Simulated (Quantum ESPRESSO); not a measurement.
# RbLiH2 (invented, alpha-NaFeO2 type): band edges, effective masses and transport, part 3 of 6

How do electrons and holes move in RbLiH2 (invented, alpha-NaFeO2 type)? Find the band edges, their curvature and the transport coefficients against doping.

Quantum ESPRESSO 7.5; DFT PBEsol, scalar-relativistic, plane waves, PseudoDojo norm-conserving pseudopotentials.

So far, gap on the ground-state mesh (eV): step 2 (a first look on a coarse mesh) 2.46; step 3 (relaxing the structure) 2.50. The relaxed cell has a = 3.502, c = 18.103 Å (conventional setting).

## 4. Ground state

The self-consistent density of the unstrained cell, on which its band runs build.

The input, scf.in:

```
&control
   calculation = 'scf'
   prefix = 'x'
   outdir = './tmp'
   pseudo_dir = './pseudo'
   tprnfor = .true.
   tstress = .true.
/
&system
   ibrav = 0
   nat = 4
   ntyp = 3
   ecutwfc = 74.0
   occupations = 'fixed'
   nbnd = 9
/
&electrons
   conv_thr = 1.0d-12
   mixing_beta = 0.7
   electron_maxstep = 100
/
ATOMIC_SPECIES
 Li      6.9400  Li.upf
 Rb     85.4678  Rb.upf
 H       1.0080  H.upf
CELL_PARAMETERS angstrom
     1.751177197    1.011042626    6.034478930
    -1.751177197    1.011042626    6.034478930
     0.000000000   -2.022085253    6.034478930
ATOMIC_POSITIONS crystal
 Li     0.000000000   0.000000000   0.000000000
 Rb     0.500000000   0.500000000   0.500000000
 H      0.272201237   0.272201237   0.272201237
 H      0.727798763   0.727798763   0.727798763
K_POINTS automatic
 9 9 9 0 0 0
```

Launch:

```
$ OMP_NUM_THREADS=1 mpirun -n 4 pw.x -nk 4 -in scf.in > scf.out
```

Output:

```text
[banner, memory and clock lines left out]
Program PWSCF v.7.5

     Message from routine setup:
     using ibrav=0 with symmetry is DISCOURAGED, use correct ibrav instead

     G-vector sticks info

     bravais-lattice index     =            0
     lattice parameter (alat)  =      12.0267  a.u.
     unit-cell volume          =     432.6007 (a.u.)^3
     number of atoms/cell      =            4
     number of atomic types    =            3
     number of electrons       =        14.00
     number of Kohn-Sham states=            9
     kinetic-energy cutoff     =      74.0000  Ry
     charge density cutoff     =     296.0000  Ry
     scf convergence threshold =      1.0E-12
     mixing beta               =       0.7000
     number of iterations used =            8  plain     mixing
     Exchange-correlation= PBESOL
                           (   1   4  10   8   0   0   0)

     celldm(1)=  12.026702  celldm(2)=   0.000000  celldm(3)=   0.000000
     celldm(4)=   0.000000  celldm(5)=   0.000000  celldm(6)=   0.000000

     crystal axes: (cart. coord. in units of alat)
               a(1) = (   0.275158   0.158863   0.948183 )
               a(2) = (  -0.275158   0.158863   0.948183 )
               a(3) = (   0.000000  -0.317725   0.948183 )

     reciprocal axes: (cart. coord. in units 2 pi/alat)
               b(1) = (  1.817137  1.049124  0.351550 )
               b(2) = ( -1.817137  1.049124  0.351550 )
               b(3) = (  0.000000 -2.098249  0.351550 )

     PseudoPot. # 1 for Li read from file:
     ./pseudo/Li.upf
     Pseudo is Norm-conserving, Zval =  3.0
     Using radial grid of 1944 points,  4 beta functions with:
                l(1) =   0
                l(2) =   0
                l(3) =   1
                l(4) =   1

     PseudoPot. # 2 for Rb read from file:
     ./pseudo/Rb.upf
     Pseudo is Norm-conserving + core correction, Zval =  9.0
     Using radial grid of 2280 points,  6 beta functions with:
                l(1) =   0
                l(2) =   0
                l(3) =   1
                l(4) =   1
                l(5) =   2
                l(6) =   2

     PseudoPot. # 3 for H  read from file:
     ./pseudo/H.upf
     Pseudo is Norm-conserving, Zval =  1.0
     Using radial grid of 1180 points,  3 beta functions with:
                l(1) =   0
                l(2) =   0
                l(3) =   1

     atomic species   valence    mass     pseudopotential
     Li                3.00     6.94000     Li( 1.00)
     Rb                9.00    85.46780     Rb( 1.00)
     H                 1.00     1.00800     H ( 1.00)

     12 Sym. Ops., with inversion, found

   Cartesian axes

     site n.     atom                  positions (alat units)
         1        Li     tau(   1) = (   0.0000000   0.0000000   0.0000000  )
         2        Rb     tau(   2) = (   0.0000000  -0.0000000   1.4222742  )
         3        H      tau(   3) = (  -0.0000000  -0.0000000   0.7742896  )
         4        H      tau(   4) = (   0.0000000  -0.0000000   2.0702588  )

     number of k points=    85
                       cart. coord. in units 2pi/alat
        k(    1) = (   0.0000000   0.0000000   0.0000000), wk =   0.0027435
        k(    2) = (   0.0000000  -0.2331388   0.0390611), wk =   0.0164609
        k(    3) = (   0.0000000  -0.4662775   0.0781221), wk =   0.0164609
        k(    4) = (   0.0000000  -0.6994163   0.1171832), wk =   0.0164609
        k(    5) = (   0.0000000  -0.9325550   0.1562443), wk =   0.0164609
        k(    6) = (  -0.2019041  -0.1165694   0.0781221), wk =   0.0164609
        k(    7) = (  -0.2019041  -0.3497081   0.1171832), wk =   0.0329218
        k(    8) = (  -0.2019041  -0.5828469   0.1562443), wk =   0.0329218
        k(    9) = (  -0.2019041  -0.8159856   0.1953054), wk =   0.0329218
        k(   10) = (  -0.2019041   1.0491244  -0.1171832), wk =   0.0329218
        k(   11) = (  -0.2019041   0.8159856  -0.0781221), wk =   0.0329218
        k(   12) = (  -0.2019041   0.5828469  -0.0390611), wk =   0.0329218
        k(   13) = (  -0.2019041   0.3497081   0.0000000), wk =   0.0164609
        k(   14) = (  -0.4038082  -0.2331388   0.1562443), wk =   0.0164609
        k(   15) = (  -0.4038082  -0.4662775   0.1953054), wk =   0.0329218
        k(   16) = (  -0.4038082  -0.6994163   0.2343664), wk =   0.0329218
[...]
k(   78) = (   0.0000000   1.6319713   0.0781221), wk =   0.0164609
        k(   79) = (   0.0000000   1.3988325   0.1171832), wk =   0.0164609
        k(   80) = (  -0.2019041  -0.1165694   0.4296718), wk =   0.0164609
        k(   81) = (  -0.2019041   1.7485406   0.1171832), wk =   0.0329218
        k(   82) = (  -0.2019041   1.5154019   0.1562443), wk =   0.0329218
        k(   83) = (   1.4133286   0.8159856  -0.1953054), wk =   0.0164609
        k(   84) = (  -0.0000000   0.0000000   0.4687329), wk =   0.0054870
        k(   85) = (  -0.0000000   1.8651100   0.1562443), wk =   0.0164609

     Dense  grid:    37167 G-vectors     FFT dimensions: (  72,  72,  72)

     Initial potential from superposition of free atoms

     starting charge      13.9712, renormalised to      14.0000
     Starting wfcs are    9 randomized atomic wfcs

     per-process dynamical memory:    62.7 Mb

     Self-consistent Calculation

     iteration #  1     ecut=    74.00 Ry     beta= 0.70
     Davidson diagonalization with overlap
     ethr =  1.00E-02,  avg # of iterations =  5.1

     total energy              =     -70.66971612 Ry
     estimated scf accuracy    <       0.22730788 Ry

     iteration #  2     ecut=    74.00 Ry     beta= 0.70
     Davidson diagonalization with overlap
     ethr =  1.62E-03,  avg # of iterations =  3.5

     total energy              =     -70.72402751 Ry
     estimated scf accuracy    <       0.01960281 Ry

     iteration #  3     ecut=    74.00 Ry     beta= 0.70
     Davidson diagonalization with overlap
     ethr =  1.40E-04,  avg # of iterations =  3.7

     total energy              =     -70.72842928 Ry
     estimated scf accuracy    <       0.00043519 Ry

     iteration #  4     ecut=    74.00 Ry     beta= 0.70
     Davidson diagonalization with overlap
     ethr =  3.11E-06,  avg # of iterations =  6.6

     total energy              =     -70.72856053 Ry
     estimated scf accuracy    <       0.00003221 Ry

     iteration #  5     ecut=    74.00 Ry     beta= 0.70
     Davidson diagonalization with overlap
     ethr =  2.30E-07,  avg # of iterations =  2.1

     total energy              =     -70.72856488 Ry
     estimated scf accuracy    <       0.00000080 Ry

     iteration #  6     ecut=    74.00 Ry     beta= 0.70
[...]
-41.6830 -23.9431  -8.5306  -7.9529  -7.7641   0.3827   2.1942   6.7180
     7.5888

          k =-0.2019 0.3497 0.0000 (  4643 PWs)   bands (ev):

   -41.6838 -24.0184  -8.0846  -8.0414  -7.5964  -0.2051   2.2135   6.2282
     7.9649

          k =-0.4038-0.2331 0.1562 (  4656 PWs)   bands (ev):

   -41.6835 -23.9972  -8.2177  -8.0515  -7.6070   0.0539   2.0516   6.4941
     7.8608

          k =-0.4038-0.4663 0.1953 (  4653 PWs)   bands (ev):

   -41.6830 -23.9431  -8.5306  -7.9581  -7.7643   0.5077   2.0602   6.8474
     7.5234

          k =-0.4038-0.6994 0.2344 (  4647 PWs)   bands (ev):

   -41.6824 -23.8805  -8.7781  -8.0465  -7.8460   1.0167   2.2419   6.7756
     7.1926

          k =-0.4038 1.1657-0.0781 (  4658 PWs)   bands (ev):

[...]
k =-0.4038 0.9326-0.0391 (  4669 PWs)   bands (ev):

[...]
k =-0.4038 0.6994 0.0000 (  4669 PWs)   bands (ev):

[...]
k =-0.6057-0.3497 0.2344 (  4650 PWs)   bands (ev):

[...]
k =-0.6057-0.5828 0.2734 (  4657 PWs)   bands (ev):

[...]
k =-0.6057 1.2823-0.0391 (  4650 PWs)   bands (ev):

[...]
k =-0.6057 1.0491 0.0000 (  4673 PWs)   bands (ev):

[...]
k =-0.8076-0.4663 0.3125 (  4633 PWs)   bands (ev):

[...]
k =-0.8076 1.3988 0.0000 (  4643 PWs)   bands (ev):

[...]
k =-0.0000 0.0000 0.1172 (  4636 PWs)   bands (ev):

[...]
k =-0.0000-0.2331 0.1562 (  4630 PWs)   bands (ev):

[...]
k =-0.0000-0.4663 0.1953 (  4638 PWs)   bands (ev):

[...]
k =-0.0000-0.6994 0.2344 (  4641 PWs)   bands (ev):

[...]
k =-0.0000 1.1657-0.0781 (  4656 PWs)   bands (ev):

[...]
k =-0.0000 0.9326-0.0391 (  4665 PWs)   bands (ev):

[...]
k =-0.0000 0.6994 0.0000 (  4662 PWs)   bands (ev):

[...]
k =-0.0000 0.4663 0.0391 (  4654 PWs)   bands (ev):

[...]
k =-0.2019-0.1166 0.1953 (  4627 PWs)   bands (ev):

[...]
k =-0.2019-0.3497 0.2344 (  4643 PWs)   bands (ev):

[...]
k =-0.2019-0.5828 0.2734 (  4649 PWs)   bands (ev):

[...]
k =-0.2019 1.2823-0.0391 (  4651 PWs)   bands (ev):

[...]
k =-0.2019 1.0491 0.0000 (  4648 PWs)   bands (ev):

[...]
k =-0.2019 0.8160 0.0391 (  4656 PWs)   bands (ev):

[...]
k =-0.2019 0.5828 0.0781 (  4651 PWs)   bands (ev):

[...]
k =-0.4038-0.2331 0.2734 (  4651 PWs)   bands (ev):

[...]
k =-0.4038-0.4663 0.3125 (  4650 PWs)   bands (ev):

[...]
k =-0.4038 1.3988 0.0000 (  4653 PWs)   bands (ev):

[...]
k =-0.4038 1.1657 0.0391 (  4657 PWs)   bands (ev):

[...]
k =-0.4038 0.9326 0.0781 (  4669 PWs)   bands (ev):

[...]
k =-0.4038 0.6994 0.1172 (  4661 PWs)   bands (ev):

[...]
k =-0.6057-0.3497 0.3515 (  4645 PWs)   bands (ev):

[...]
k =-0.6057 1.5154 0.0391 (  4655 PWs)   bands (ev):

[...]
k =-0.6057 1.2823 0.0781 (  4655 PWs)   bands (ev):

[...]
k = 1.0095 0.5828-0.2734 (  4642 PWs)   bands (ev):

[...]
k = 1.0095 0.3497-0.2344 (  4659 PWs)   bands (ev):

[...]
k = 1.0095 0.1166-0.1953 (  4666 PWs)   bands (ev):

[...]
k = 0.8076 0.4663-0.1953 (  4650 PWs)   bands (ev):

[...]
k = 0.8076 0.2331-0.1562 (  4658 PWs)   bands (ev):

[...]
k = 0.6057 0.3497-0.1172 (  4663 PWs)   bands (ev):

[...]
k =-0.0000-0.2331 0.2734 (  4627 PWs)   bands (ev):

[...]
k =-0.0000-0.4663 0.3125 (  4642 PWs)   bands (ev):

[...]
k =-0.2019-0.1166 0.3125 (  4634 PWs)   bands (ev):

[...]
k =-0.2019-0.3497 0.3515 (  4646 PWs)   bands (ev):

[...]
k =-0.2019 1.0491 0.1172 (  4667 PWs)   bands (ev):

[...]
k =-0.4038-0.2331 0.3906 (  4639 PWs)   bands (ev):

[...]
k =-0.4038 1.6320 0.0781 (  4650 PWs)   bands (ev):

[...]
k =-0.4038 1.3988 0.1172 (  4648 PWs)   bands (ev):

[...]
k =-0.4038 1.1657 0.1562 (  4664 PWs)   bands (ev):

[...]
k = 1.2114 0.6994-0.2344 (  4630 PWs)   bands (ev):

[...]
k = 1.2114 0.4663-0.1953 (  4646 PWs)   bands (ev):

[...]
k = 1.0095 0.5828-0.1562 (  4654 PWs)   bands (ev):

[...]
k = 0.0000 0.0000 0.3515 (  4636 PWs)   bands (ev):

[...]
k = 0.0000-0.2331 0.3906 (  4625 PWs)   bands (ev):

[...]
k = 0.0000 1.6320 0.0781 (  4634 PWs)   bands (ev):

   -41.6835 -23.9972  -8.2167  -8.0657  -7.6069   0.3861   1.6599   6.8530
     8.1272

          k = 0.0000 1.3988 0.1172 (  4635 PWs)   bands (ev):

   -41.6827 -23.9164  -8.7611  -7.9183  -7.7298   0.7439   2.2451   5.9596
     7.1795

          k =-0.2019-0.1166 0.4297 (  4627 PWs)   bands (ev):

   -41.6843 -24.0664  -8.1904  -7.6808  -7.4949   0.1380   1.1252   6.5239
     8.7975

          k =-0.2019 1.7485 0.1172 (  4633 PWs)   bands (ev):

   -41.6838 -24.0183  -8.1055  -8.0406  -7.5966   0.3803   1.4112   7.1659
     7.9599

          k =-0.2019 1.5154 0.1562 (  4643 PWs)   bands (ev):

   -41.6830 -23.9431  -8.5298  -7.9691  -7.7642   0.6739   1.9925   6.7796
     7.6687

          k = 1.4133 0.8160-0.1953 (  4646 PWs)   bands (ev):

   -41.6835 -23.9972  -8.2169  -8.0673  -7.6070   0.4819   1.5389   6.9686
     8.1882

          k =-0.0000 0.0000 0.4687 (  4610 PWs)   bands (ev):

   -41.6845 -24.0934  -8.2395  -7.4494  -7.4494   0.1217   0.8154   6.2353
     9.6038

          k =-0.0000 1.8651 0.1562 (  4625 PWs)   bands (ev):

   -41.6843 -24.0664  -8.1923  -7.6808  -7.4948   0.2661   0.9708   6.6103
     8.7926

     highest occupied, lowest unoccupied level (ev):     2.6858    5.1894

!    total energy              =     -70.72856518 Ry
     estimated scf accuracy    <          2.3E-13 Ry

     The total energy is the sum of the following terms:
     one-electron contribution =     -23.41489001 Ry
     hartree contribution      =      13.54705866 Ry
     xc contribution           =     -18.65389139 Ry
     ewald contribution        =     -42.20684244 Ry

     convergence has been achieved in  10 iterations

     Forces acting on atoms (cartesian axes, Ry/au):

     atom    1 type  1   force =     0.00000000   -0.00000000   -0.00000000
     atom    2 type  2   force =     0.00000000    0.00000000   -0.00000000
     atom    3 type  3   force =    -0.00000000    0.00000000   -0.00000038
     atom    4 type  3   force =     0.00000000    0.00000000    0.00000038

     Total force =     0.000001     Total SCF correction =     0.000000
     SCF correction compared to forces is large: reduce conv_thr to get better values

     Computing stress (Cartesian axis) and pressure

          total   stress  (Ry/bohr**3)                   (kbar)     P=       -0.01
  -0.00000037  -0.00000000   0.00000000           -0.05       -0.00        0.00
   0.00000000  -0.00000037  -0.00000000            0.00       -0.05       -0.00
   0.00000000  -0.00000000   0.00000062            0.00       -0.00        0.09

     XML data file, charge density, pseudopotentials, collected wavefunctions
```

Run time: 54 s. Hardware: 4 MPI ranks of Arm Neoverse V1, shared host; peak memory 0.14 GiB.

At this level the gap is 2.50 eV on the k-mesh of the self-consistent run, which can miss the band edges.

(Part 3 of 6 ends here.)

[Launcher and loader lines and one remark on files are left out of these logs.]

[Logs are printed without paths, hosts, clocks, repeated set-up lines and the standing remarks that a program may print on its own settings, such as how far it seeks lower states.]

[Hosts, paths, dates, database ids (printed as entryN), source tags and the programs' standing remarks are cut or masked in the printed files.]
